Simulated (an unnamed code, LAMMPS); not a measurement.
## Finding the fault: Na+ TFSI- in fluoroethylene carbonate at 400 K (152 atoms)

Program: the unnamed code. The cell: 2 N, 4 S, 44 O, 40 C, 24 F, 36 H and 2 Na.

Input file input.yaml:

```yaml
crystal:
  lattice:
    - [12.54047, 0.0, 0.0]
    - [0.0, 12.54047, 0.0]
    - [0.0, 0.0, 12.54047]
  atoms:
    - { symbol: "N", position: [0.45559, 0.69643, 0.31163] }
    - { symbol: S, position: [0.55977, 0.69487, 0.23444] }
    - { symbol: O, position: [0.56407, 0.7979, 0.18113] }
    - { symbol: O, position: [0.65934, 0.65656, 0.27838] }
    - { symbol: C, position: [0.52411, 0.60508, 0.1296] }
    - { symbol: F, position: [0.57776, 0.51367, 0.14244] }
    - { symbol: F, position: [0.41686, 0.58617, 0.12252] }
    - { symbol: F, position: [0.55288, 0.64413, 0.03242] }
    - { symbol: S, position: [0.45075, 0.58783, 0.38106] }
    - { symbol: O, position: [0.34044, 0.55409, 0.39352] }
    - { symbol: O, position: [0.52651, 0.50762, 0.35234] }
    - { symbol: C, position: [0.48809, 0.64804, 0.50991] }
    - { symbol: F, position: [0.58759, 0.6248, 0.54542] }
    - { symbol: F, position: [0.4694, 0.75592, 0.50327] }
    - { symbol: F, position: [0.41783, 0.60941, 0.58321] }
    - { symbol: "N", position: [0.86043, 0.1838, 0.88988] }
    - { symbol: S, position: [0.97475, 0.22595, 0.85425] }
    - { symbol: O, position: [0.0122, 0.3143, 0.91468] }
    [... 128 atom lines left out ...]
    - { symbol: O, position: [0.66353, 0.209, 0.23181] }
    - { symbol: H, position: [0.60371, 0.36228, 0.246] }
    - { symbol: H, position: [0.74007, 0.3393, 0.10003] }
    - { symbol: H, position: [0.60528, 0.35312, 0.02906] }
    - { symbol: Na, position: [0.76348, 0.88465, 0.20295] }
    - { symbol: Na, position: [0.112, 0.01652, 0.71447] }
kpoints:
  mp_grid: { grid: [1, 1, 1] }
hamiltonian:
  xc: pbe
  dispersion: d4
scf:
  occupations: { method: fermi_dirac, width: 0.3 }
  n_extra_bands: 0
  max_iter: 100
output:
  forces: true
```

Launch:

```sh
$ dft run input.yaml --threads 8 --pin off --max-ram 15872MiB --backend cpu --events-out ev --progress --plain --runs-dir out
```

The program printed:

```text
Error: inconsistent input (scf.n_extra_bands, scf.occupations.method): n_bands = 340 leaves no empty band above the 340 bands per channel that the deck's 680 electrons occupy, and the occupations search for the Fermi level (a smearing at a finite width, or tetrahedra): [...]
```

It took 0.03 s on 8 threads of AMD EPYC 9R45, shared host; peak memory 0.11 GiB.

What is at fault here, and what would mend it?

Too few bands: scf.n_extra_bands = 0, scf.occupations.method = "fermi_dirac" and scf.occupations.width = 0.3.

The fix is to take out scf.n_extra_bands.

The program refused it before any cycle.

[Logs are printed without paths, hosts, clocks, repeated set-up lines and the standing remarks that a program may print on its own settings, such as how far it seeks lower states.]

[Hosts, paths, dates, database ids (printed as entryN), source tags and the programs' standing remarks are cut or masked in the printed files.]
